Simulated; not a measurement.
# Superlattices: InGaSbAs by DFT and G0W0, part 2 of 3

How does the period move the gap in InGaSbAs, and do the levels of theory agree on it?

PBEsol, HSE06 and G0W0, plane waves, PAW. Known limits of the many-body steps: not at the basis limit; mesh may overstate the screening; no spin-orbit coupling; coarse k mesh.

So far. Step 4 (InGaSbAs, (InAs)2(GaSb)2 along [001]: PBEsol): At this level the bands touch or overlap. Step 5 (InGaSbAs, (InAs)2(GaSb)2 along [001]: HSE06): The gap stands +0.29 eV against PBEsol.

The structure was built from a prototype and need not be the compound's stable phase.

In doubt: masses and optical values from hybrid runs of this build are listed as unsure, which bears on the screening that GW takes from such a start.

## Step 6: InGaSbAs, (InAs)3(GaSb)3 along [001]: PBEsol

This step: DFT, PBEsol, plane waves, PAW.

The input, input.yaml:

```yaml
crystal:
  lattice:
    - [4.3247005259, 0.0, 0.0]
    - [0.0, 4.3083888861, 0.0]
    - [0.0, 0.0, 18.2803095391]
  atoms:
    - { symbol: In, position: [0.0, 0.0, 0.0456788613] }
    - { symbol: As, position: [0.5, 0.0, 0.1282172422] }
    - { symbol: In, position: [0.5, 0.5, 0.2117610725] }
    - { symbol: As, position: [0.0, 0.5, 0.294306163] }
    - { symbol: In, position: [0.0, 0.0, 0.3775472865] }
    - { symbol: As, position: [0.5, 0.0, 0.4609254065] }
    - { symbol: Ga, position: [0.5, 0.5, 0.5328371034] }
    - { symbol: Sb, position: [0.0, 0.5, 0.6160477053] }
    - { symbol: Ga, position: [0.0, 0.0, 0.699665954] }
    - { symbol: Sb, position: [0.5, 0.0, 0.7829379189] }
    - { symbol: Ga, position: [0.5, 0.5, 0.8669400307] }
    - { symbol: Sb, position: [0.0, 0.5, 0.9494030412] }
kpoints:
  mp_grid: { grid: [6, 6, 2] }
  band_path:
    path:
      - [[0.0, 0.0, 0.0], [0.5, 0.0, 0.0], [0.5, 0.5, 0.0], [0.0, 0.5, 0.0], [0.0, 0.0, 0.0], [0.0, 0.0, 0.5], [0.5, 0.0, 0.5], [0.5, 0.5, 0.5], [0.0, 0.5, 0.5], [0.0, 0.0, 0.5]]
      - [[0.5, 0.0, 0.0], [0.5, 0.0, 0.5]]
      - [[0.0, 0.5, 0.0], [0.0, 0.5, 0.5]]
      - [[0.5, 0.5, 0.0], [0.5, 0.5, 0.5]]
    npoints: 10
hamiltonian:
  xc: pbesol
  pseudopotentials: { kind: paw, paw: { folder: "./paw" } }
scf:
  occupations: { method: fermi_dirac, width: 0.02 }
  n_extra_bands: 8
output:
  eigenvalues: true
  write_density: true
  write_potential: true
  elf: true
  volumetric_format: npy
```

The run is started by

```bash
$ dft run input.yaml --threads 3 --pin off --max-ram 92160MiB --backend cuda --events-out ev --progress --plain --runs-dir out --devices 1 --max-vram 13GiB
```

Numbers of over 12 decimals in the logs are rounded to 6 here.

Output:

```text
[...]
GPUs: using 1 of 1 available (devices: 1).
[...]
GPU FFT provider: cuFFT
GPU libraries: cuBLAS 13.8.2, cuFFT 12.4.0, cuSOLVER 12.3.4
Crystal: 12 atoms, lattice volume = 340.608 Å³
Basis set: ecut = 420 eV, 6657 PW (Γ)
Bands: 92, of which v1, the nominal top of the filled ones, is band 84 counted from 1 (83 counted from 0)
Symmetry: 4 space group operations
[...]
k-points: 32 of 72
[...]
--- Band table (eV; the first three rows and the last of 32) ---
  k-point 0: bands = [... 80 lower, 6.6274, 7.2221, 7.4694, 7.5249, 7.6819, 8.5679, 8.6253, 8.8593, ... 4 higher]
  k-point 1: bands = [... 80 lower, 6.9661, 7.0027, 7.3632, 7.5745, 8.3807, 8.5188, 8.6195, 8.7436, ... 4 higher]
  k-point 2: bands = [... 80 lower, 6.6211, 6.6719, 6.9362, 7.4112, 8.6453, 8.8807, 9.0337, 9.0916, ... 4 higher]
  k-point 31: bands = [... 80 lower, 4.8896, 4.9316, 4.9354, 4.9668, 9.0984, 9.1628, 9.1934, 9.2529, ... 4 higher]
[key lines of the parts left out:]
SCF converged after 11 iterations
Free energy (F): -61471.392811 eV
Fermi energy:    7.649831 eV
```

The job ended after 32 s (1 × NVIDIA H100 80GB HBM3 (shared by 6 runs) with 3 threads of AMD EPYC 7R13 (Zen 3), shared host; peak memory 1.4 GiB).

Numbers from this step:

| Property | Result |
| --- | --- |
| gap | -0.001623 eV |
| valence top at | k = (0.050, 0.000, 0.000) |
| conduction bottom at | k = (0.000, 0.000, 0.100) |
| least direct gap | 0.05030 eV |

At this level the bands touch or overlap.

Electronic bands along the path, in eV, zero at the top of the highest nominally filled band:

```
    point  band 81  band 82  band 83  band 84  band 85  band 86  band 87  band 88
        Γ    -1.05    -0.45    -0.21    -0.15     0.01     0.89     0.95     1.18
  halfway    -0.96    -0.96    -0.94    -0.19     0.63     0.89     1.31     1.60
        X    -1.37    -1.17    -1.16    -0.56     0.53     0.95     1.10     1.28
  halfway    -2.05    -2.00    -1.90    -1.84     1.66     1.76     1.85     1.90
        S    -2.65    -2.64    -2.55    -2.55     1.10     1.13     1.18     1.24
  halfway    -2.01    -2.01    -1.91    -1.89     1.70     1.77     1.84     1.91
        Y    -1.41    -1.21    -1.20    -1.17     0.91     0.97     0.99     1.03
  halfway    -1.04    -0.96    -0.91    -0.42     0.82     0.86     1.41     1.53
        Γ    -1.05    -0.45    -0.21    -0.15     0.01     0.89     0.95     1.18
  halfway    -0.84    -0.83    -0.22    -0.04     0.29     0.87     0.95     1.23
        Z    -0.71    -0.67    -0.31    -0.10     0.71     0.84     0.94     1.07
  halfway    -1.02    -0.94    -0.81    -0.22     0.60     1.13     1.35     1.55
        U    -1.22    -1.17    -1.16    -0.56     0.14     0.60     1.32     1.72
  halfway    -2.16    -1.99    -1.90    -1.89     1.54     1.57     1.83     1.86
        R    -2.79    -2.74    -2.74    -2.71     1.42     1.49     1.52     1.58
  halfway    -2.15    -2.15    -1.93    -1.91     1.57     1.61     1.82     1.82
        T    -1.22    -1.21    -1.20    -1.17     0.33     0.44     1.68     1.70
  halfway    -1.04    -0.90    -0.77    -0.49     0.75     1.16     1.45     1.52
        Z    -0.71    -0.67    -0.31    -0.10     0.71     0.84     0.94     1.07
jump to X    -1.37    -1.17    -1.16    -0.56     0.53     0.95     1.10     1.28
  halfway    -1.37    -1.17    -1.16    -0.56     0.31     0.78     1.16     1.62
        U    -1.22    -1.17    -1.16    -0.56     0.14     0.60     1.32     1.72
jump to Y    -1.41    -1.21    -1.20    -1.17     0.91     0.97     0.99     1.03
  halfway    -1.40    -1.21    -1.20    -1.17     0.53     0.62     1.38     1.42
        T    -1.22    -1.21    -1.20    -1.17     0.33     0.44     1.68     1.70
jump to S    -2.65    -2.64    -2.55    -2.55     1.10     1.13     1.18     1.24
```

The cell holds 12 atoms: 3 In, 3 As, 3 Ga and 3 Sb. Its edges and angles: a = 4.325 Å, b = 4.308 Å, c = 18.280 Å, α = 90.0°, β = 90.0°, γ = 90.0°. It derives from InAs. Regions: InAs, 6 atoms (3 In and 3 As); GaSb, 6 atoms (3 Ga and 3 Sb). The structure's axis is c.

The structure was relaxed with PBEsol.

## Step 7: InGaSbAs, (InAs)3(GaSb)3 along [001]: G0W0

G0W0 replaces the xc potential by the self-energy, built once from these orbitals. Only a window of levels is corrected, while the sums run over the empty bands that the input names.

This step: G0W0 on HSE06, plane waves, PAW.

The input, input.yaml:

```yaml
crystal:
  lattice:
    - [4.3247005259, 0.0, 0.0]
    - [0.0, 4.3083888861, 0.0]
    - [0.0, 0.0, 18.2803095391]
  atoms:
    - { symbol: In, position: [0.0, 0.0, 0.0456788613] }
    - { symbol: As, position: [0.5, 0.0, 0.1282172422] }
    - { symbol: In, position: [0.5, 0.5, 0.2117610725] }
    - { symbol: As, position: [0.0, 0.5, 0.294306163] }
    - { symbol: In, position: [0.0, 0.0, 0.3775472865] }
    - { symbol: As, position: [0.5, 0.0, 0.4609254065] }
    - { symbol: Ga, position: [0.5, 0.5, 0.5328371034] }
    - { symbol: Sb, position: [0.0, 0.5, 0.6160477053] }
    - { symbol: Ga, position: [0.0, 0.0, 0.699665954] }
    - { symbol: Sb, position: [0.5, 0.0, 0.7829379189] }
    - { symbol: Ga, position: [0.5, 0.5, 0.8669400307] }
    - { symbol: Sb, position: [0.0, 0.5, 0.9494030412] }
kpoints:
  mp_grid: { grid: [4, 4, 2] }
hamiltonian:
  xc: hse06
  pseudopotentials: { kind: paw, paw: { folder: "./paw" } }
scf:
  occupations: { method: fixed }
gw:
  n_empty_bands: 595
  ecut_chi: 84
  qp_bands: [v4, c4]
  qp_kpoints: band_edges
  screening: { model: contour_deformation }
```

Output:

```text
GPUs: using 1 of 1 available (devices: 1).
[...]
davidson cushion auto → on  (no smearing: the cushion is to keep the highest requested band from converging to the state above it; pin scf.eigensolver.cushion to override)
[...]
GPU FFT provider: cuFFT
GPU libraries: cuBLAS 13.8.2, cuFFT 12.4.0, cuSOLVER 12.3.4
Crystal: 12 atoms, lattice volume = 340.608 Å³
Basis set: ecut = 420 eV, 6657 PW (Γ)
[...]
0    87      9.0526    -7.3796    -3.5241   -10.8135  0.7618     8.9631     8.9625  root
     0    88      9.2825    -6.5225    -3.5424    -9.9177  0.7684     9.1367     9.1353  root
[...]
17    85      9.5437    -7.7626    -3.4989   -11.1835  0.7629     9.4663     9.4658  root
    17    86      9.6098    -7.5490    -3.5067   -10.9769  0.7623     9.5315     9.5310  root
    17    87      9.6144    -6.4851    -3.5314    -9.8505  0.7685     9.4501     9.4484  root
    17    88      9.6800    -6.3515    -3.5378    -9.7204  0.7691     9.5129     9.5111  root
[key lines of the parts left out:]
Free energy (F): -62197.116288 eV
Fermi energy:    7.494818 eV
```

The job ended after 4.5 min (1 × NVIDIA H100 80GB HBM3 (shared by 6 runs) with 3 threads; peak memory 5.1 GiB).

This step gave:

```
bands summed                                 : 679
RPA ε∞ on this mesh (eigenvalues)            : 35.91, 44.58, 110.7
plane waves in the screening matrix          : 595
G0W0 gap on the mesh                         : 0.5021 eV
k of the valence top                         : 0, 0, 0
k of the conduction bottom                   : 0, 0, 0
starting gap on the mesh                     : 0.3210 eV
least direct G0W0 gap on the computed points : 0.5021 eV
```

The gap on the mesh goes from 0.32 eV to 0.50 eV, a correction of +0.18 eV. Between the two edge states, bare exchange in place of the xc potential would open the gap by 4.21 eV, and correlation takes back 4.02 eV.

## Step 8: InGaSbAs, (InAs)3(GaSb)3 along [001]: HSE06

This step: DFT, HSE06, plane waves, PAW.

input.yaml: that of step 7 with these lines changed.

```diff
@@ -24,8 +24,9 @@
 scf:
-  occupations: { method: fixed }
-gw:
-  n_empty_bands: 595
-  ecut_chi: 84
-  qp_bands: [v4, c4]
-  qp_kpoints: band_edges
-  screening: { model: contour_deformation }
+  occupations: { method: fermi_dirac, width: 0.03 }
+  n_extra_bands: 8
+output:
+  eigenvalues: true
+  write_density: true
+  write_potential: true
+  elf: true
+  volumetric_format: npy
```

Output:

```text
[...]
GPUs: using 1 of 1 available (devices: 1).
[...]
GPU FFT provider: cuFFT
GPU libraries: cuBLAS 13.8.2, cuFFT 12.4.0, cuSOLVER 12.3.4
Crystal: 12 atoms, lattice volume = 340.608 Å³
Basis set: ecut = 420 eV, 6657 PW (Γ)
Bands: 92, of which v1, the nominal top of the filled ones, is band 84 counted from 1 (83 counted from 0)
Symmetry: 4 space group operations
[...]
k-points: 18 of 32
[...]
Fermi energy:    7.655816 eV
[...]
--- Band table (eV; the first three rows and the last of 18) ---
  k-point 0: bands = [... 80 lower, 6.3592, 7.2595, 7.3086, 7.4948, 7.8157, 8.9833, 9.0526, 9.2825, ... 4 higher]
  k-point 1: bands = [... 80 lower, 6.6998, 6.7386, 7.1507, 7.3935, 8.7919, 8.9036, 9.0010, 9.1999, ... 4 higher]
  k-point 2: bands = [... 80 lower, 6.3577, 6.4782, 6.5526, 7.0187, 8.9849, 9.0283, 9.5390, 9.7500, ... 4 higher]
  k-point 17: bands = [... 80 lower, 4.4855, 4.5056, 4.5309, 4.5860, 9.5437, 9.6097, 9.6143, 9.6799, ... 4 higher]
[key lines of the parts left out:]
Free energy (F): -62197.116306 eV
```

The job ended after 76 s (1 × NVIDIA H100 80GB HBM3 (shared by 6 runs) with 3 threads; peak memory 2.3 GiB).

This step gave:

| Quantity | Value |
| --- | --- |
| gap | 0.3208 eV |
| valence top at | k = Γ |
| conduction bottom at | k = Γ |
| least direct gap | 0.3208 eV |

The gap stands +0.32 eV against PBEsol.

## Step 9: InGaSbAs, (InAs)4(GaSb)4 along [001]: PBEsol

This step: DFT, PBEsol, plane waves, PAW.

The input, input.yaml:

```yaml
crystal:
  lattice:
    - [4.3245788796, 0.0, 0.0]
    - [0.0, 4.3118433596, 0.0]
    - [0.0, 0.0, 24.352621673]
  atoms:
    - { symbol: In, position: [0.0, 0.0, 0.0336392016] }
    - { symbol: As, position: [0.5, 0.0, 0.0956125853] }
    - { symbol: In, position: [0.5, 0.5, 0.1582522148] }
    - { symbol: As, position: [0.0, 0.5, 0.2202188493] }
    - { symbol: In, position: [0.0, 0.0, 0.2826705372] }
    - { symbol: As, position: [0.5, 0.0, 0.3447048319] }
    - { symbol: In, position: [0.5, 0.5, 0.407031396] }
    - { symbol: As, position: [0.0, 0.5, 0.4696481166] }
    - { symbol: Ga, position: [0.0, 0.0, 0.5235286283] }
    - { symbol: Sb, position: [0.5, 0.0, 0.5860225894] }
    - { symbol: Ga, position: [0.5, 0.5, 0.6486473653] }
    - { symbol: Sb, position: [0.0, 0.5, 0.7112158846] }
    - { symbol: Ga, position: [0.0, 0.0, 0.7740524026] }
    - { symbol: Sb, position: [0.5, 0.0, 0.8365275488] }
    - { symbol: Ga, position: [0.5, 0.5, 0.8995416478] }
    - { symbol: Sb, position: [0.0, 0.5, 0.9614610997] }
kpoints:
  mp_grid: { grid: [6, 6, 2] }
  band_path:
    path:
      - [[0.0, 0.0, 0.0], [0.5, 0.0, 0.0], [0.5, 0.5, 0.0], [0.0, 0.5, 0.0], [0.0, 0.0, 0.0], [0.0, 0.0, 0.5], [0.5, 0.0, 0.5], [0.5, 0.5, 0.5], [0.0, 0.5, 0.5], [0.0, 0.0, 0.5]]
      - [[0.5, 0.0, 0.0], [0.5, 0.0, 0.5]]
      - [[0.0, 0.5, 0.0], [0.0, 0.5, 0.5]]
      - [[0.5, 0.5, 0.0], [0.5, 0.5, 0.5]]
    npoints: 10
hamiltonian:
  xc: pbesol
  pseudopotentials: { kind: paw, paw: { folder: "./paw" } }
scf:
  occupations: { method: fermi_dirac, width: 0.02 }
  n_extra_bands: 9
output:
  eigenvalues: true
  write_density: true
  write_potential: true
  elf: true
  volumetric_format: npy
```

Output:

```text
[...]
GPUs: using 1 of 1 available (devices: 1).
[...]
GPU FFT provider: cuFFT
GPU libraries: cuBLAS 13.8.2, cuFFT 12.4.0, cuSOLVER 12.3.4
Crystal: 16 atoms, lattice volume = 454.101 Å³
Basis set: ecut = 420 eV, 8833 PW (Γ)
Bands: 121, of which v1, the nominal top of the filled ones, is band 112 counted from 1 (111 counted from 0)
Symmetry: 4 space group operations
[...]
k-points: 32 of 72
[...]
--- Band table (eV; the first three rows and the last of 32) ---
  k-point 0: bands = [... 108 lower, 6.9540, 7.2464, 7.4745, 7.5428, 7.6822, 8.5206, 8.5724, 8.7171, ... 5 higher]
  k-point 1: bands = [... 108 lower, 7.1452, 7.1544, 7.4728, 7.6401, 8.2100, 8.3084, 8.5229, 8.6724, ... 5 higher]
  k-point 2: bands = [... 108 lower, 6.8971, 7.0026, 7.1045, 7.4294, 8.5326, 8.6764, 8.8537, 8.9101, ... 5 higher]
  k-point 31: bands = [... 108 lower, 4.9847, 5.0048, 5.0087, 5.0245, 8.8974, 8.9478, 9.0041, 9.0734, ... 5 higher]
[key lines of the parts left out:]
SCF converged after 22 iterations
Free energy (F): -81961.895009 eV
Fermi energy:    7.665589 eV
```

The job ended after 44 s (1 × NVIDIA H100 80GB HBM3 (shared by 6 runs) with 3 threads; peak memory 1.7 GiB; 59 s of CPU time).

This step gave:

| Quantity | Value |
| --- | --- |
| gap | -6.41e-4 eV |
| valence top at | k = (0.050, 0.000, 0.000) |
| conduction bottom at | k = (0.000, 0.000, 0.150) |
| least direct gap | 0.01153 eV |

At this level the bands touch or overlap.

Electronic bands along the path, in eV, zero at the top of the highest nominally filled band:

| point | band 109 | band 110 | band 111 | band 112 | band 113 | band 114 | band 115 | band 116 |
| --- | --- | --- | --- | --- | --- | --- | --- | --- |
| Γ | -0.72 | -0.43 | -0.20 | -0.13 | 0.01 | 0.85 | 0.90 | 1.04 |
| halfway | -0.81 | -0.79 | -0.73 | -0.19 | 0.55 | 0.76 | 1.30 | 1.46 |
| X | -1.19 | -1.19 | -1.16 | -0.57 | 0.25 | 0.42 | 1.25 | 1.43 |
| halfway | -2.02 | -1.95 | -1.90 | -1.88 | 1.58 | 1.63 | 1.66 | 1.68 |
| S | -2.60 | -2.59 | -2.59 | -2.58 | 1.13 | 1.13 | 1.15 | 1.17 |
| halfway | -2.03 | -2.02 | -1.92 | -1.90 | 1.60 | 1.64 | 1.66 | 1.70 |
| Y | -1.22 | -1.22 | -1.19 | -1.17 | 0.38 | 0.39 | 1.39 | 1.41 |
| halfway | -0.81 | -0.80 | -0.77 | -0.40 | 0.71 | 0.74 | 1.39 | 1.49 |
| Γ | -0.72 | -0.43 | -0.20 | -0.13 | 0.01 | 0.85 | 0.90 | 1.04 |
| halfway | -0.62 | -0.60 | -0.16 | -0.01 | 0.16 | 0.83 | 0.87 | 1.03 |
| Z | -0.53 | -0.52 | -0.20 | -0.03 | 0.54 | 0.63 | 0.85 | 1.00 |
| halfway | -1.04 | -1.02 | -0.67 | -0.20 | 0.68 | 1.01 | 1.14 | 1.28 |
| U | -1.19 | -1.19 | -1.16 | -0.57 | 0.43 | 0.74 | 0.86 | 0.95 |
| halfway | -1.99 | -1.97 | -1.89 | -1.85 | 1.59 | 1.68 | 1.81 | 1.82 |
| R | -2.69 | -2.67 | -2.67 | -2.65 | 1.22 | 1.27 | 1.33 | 1.40 |
| halfway | -1.98 | -1.98 | -1.91 | -1.88 | 1.62 | 1.70 | 1.82 | 1.84 |
| T | -1.23 | -1.21 | -1.19 | -1.17 | 0.72 | 0.72 | 0.82 | 0.82 |
| halfway | -1.09 | -1.01 | -0.67 | -0.43 | 0.92 | 1.01 | 1.09 | 1.32 |
| Z | -0.53 | -0.52 | -0.20 | -0.03 | 0.54 | 0.63 | 0.85 | 1.00 |
| jump to X | -1.19 | -1.19 | -1.16 | -0.57 | 0.25 | 0.42 | 1.25 | 1.43 |
| halfway | -1.19 | -1.19 | -1.16 | -0.57 | 0.33 | 0.53 | 1.09 | 1.13 |
| U | -1.19 | -1.19 | -1.16 | -0.57 | 0.43 | 0.74 | 0.86 | 0.95 |
| jump to Y | -1.22 | -1.22 | -1.19 | -1.17 | 0.38 | 0.39 | 1.39 | 1.41 |
| halfway | -1.23 | -1.22 | -1.19 | -1.17 | 0.50 | 0.50 | 1.09 | 1.10 |
| T | -1.23 | -1.21 | -1.19 | -1.17 | 0.72 | 0.72 | 0.82 | 0.82 |
| jump to S | -2.60 | -2.59 | -2.59 | -2.58 | 1.13 | 1.13 | 1.15 | 1.17 |

The cell holds 16 atoms: 4 In, 4 As, 4 Ga and 4 Sb. Cell: a = 4.325 Å, b = 4.312 Å, c = 24.353 Å, α = 90.0°, β = 90.0°, γ = 90.0°. It derives from InAs. Regions: InAs, 8 atoms (4 In and 4 As); GaSb, 8 atoms (4 Ga and 4 Sb). The structure's axis is c.

The structure was relaxed with PBEsol.

## Step 10: InGaSbAs, (InAs)4(GaSb)4 along [001]: G0W0

This step: G0W0 on HSE06, plane waves, PAW.

input.yaml: that of step 9 with these lines changed.

```diff
@@ -23,21 +23,13 @@
 kpoints:
-  mp_grid: { grid: [6, 6, 2] }
-  band_path:
-    path:
-      - [[0.0, 0.0, 0.0], [0.5, 0.0, 0.0], [0.5, 0.5, 0.0], [0.0, 0.5, 0.0], [0.0, 0.0, 0.0], [0.0, 0.0, 0.5], [0.5, 0.0, 0.5], [0.5, 0.5, 0.5], [0.0, 0.5, 0.5], [0.0, 0.0, 0.5]]
-      - [[0.5, 0.0, 0.0], [0.5, 0.0, 0.5]]
-      - [[0.0, 0.5, 0.0], [0.0, 0.5, 0.5]]
-      - [[0.5, 0.5, 0.0], [0.5, 0.5, 0.5]]
-    npoints: 10
+  mp_grid: { grid: [4, 4, 2] }
 hamiltonian:
-  xc: pbesol
+  xc: hse06
   pseudopotentials: { kind: paw, paw: { folder: "./paw" } }
 scf:
-  occupations: { method: fermi_dirac, width: 0.02 }
-  n_extra_bands: 9
-output:
-  eigenvalues: true
-  write_density: true
-  write_potential: true
-  elf: true
-  volumetric_format: npy
+  occupations: { method: fixed }
+gw:
+  n_empty_bands: 409
+  ecut_chi: 54
+  qp_bands: [v4, c4]
+  qp_kpoints: band_edges
+  screening: { model: contour_deformation }
```

Output:

```text
GPUs: using 1 of 1 available (devices: 1).
[...]
GPU FFT provider: cuFFT
GPU libraries: cuBLAS 13.8.2, cuFFT 12.4.0, cuSOLVER 12.3.4
Crystal: 16 atoms, lattice volume = 454.101 Å³
Basis set: ecut = 420 eV, 8833 PW (Γ)
Bands: 135, of which v1, the nominal top of the filled ones, is band 112 counted from 1 (111 counted from 0)
Symmetry: 4 space group operations
[...]
k-points: 18 of 32
[...]
0   115      8.9913    -7.5164    -3.3153   -10.9216  0.7693     9.0817     9.0812  root
     0   116      9.1397    -7.2115    -3.3093   -10.5877  0.7728     9.2069     9.2066  root
[...]
17   113      9.3302    -7.6599    -3.2488   -11.0058  0.7734     9.4279     9.4273  root
    17   114      9.3844    -7.5702    -3.2674   -10.9322  0.7730     9.4796     9.4790  root
    17   115      9.4201    -6.4061    -3.3320    -9.7169  0.7796     9.3990     9.3989  root
    17   116      9.4842    -6.4083    -3.3584    -9.7447  0.7791     9.4622     9.4622  root
[key lines of the parts left out:]
Free energy (F): -82929.532239 eV
Fermi energy:    7.500955 eV
```

Run time: 14 min. Hardware: 1 × NVIDIA H100 80GB HBM3 (shared by 6 runs) with 3 threads; peak memory 6.3 GiB.

This step gave:

```
bands summed                                 : 521
RPA ε∞ on this mesh (eigenvalues)            : 29.83, 37.74, 79.07
plane waves in the screening matrix          : 433
G0W0 gap on the mesh                         : 0.5490 eV
k of the valence top                         : 0, 0, 0
k of the conduction bottom                   : 0, 0, 0
starting gap on the mesh                     : 0.3269 eV
least direct G0W0 gap on the computed points : 0.5490 eV
```

The gap on the mesh goes from 0.33 eV to 0.55 eV, a correction of +0.22 eV. Between the two edge states, bare exchange in place of the xc potential would open the gap by 3.96 eV, and correlation takes back 3.74 eV.

(Part 2 of 3 ends here.)

[Paths, hosts, dates, memory and timing lines, banners, echoed tables and standing remarks are left out of the program output.]

[Logs are printed without paths, hosts, clocks, repeated set-up lines and the standing remarks that a program may print on its own settings, such as how far it seeks lower states.]

[Runs of the session that timed out or met a known fault of the program may be left out.]

[Cells called generated may have been cut or substituted from an entry of the Crystallography Open Database or the Materials Project.]

[Hosts, paths, dates, database ids (printed as entryN), source tags and the programs' standing remarks are cut or masked in the printed files.]
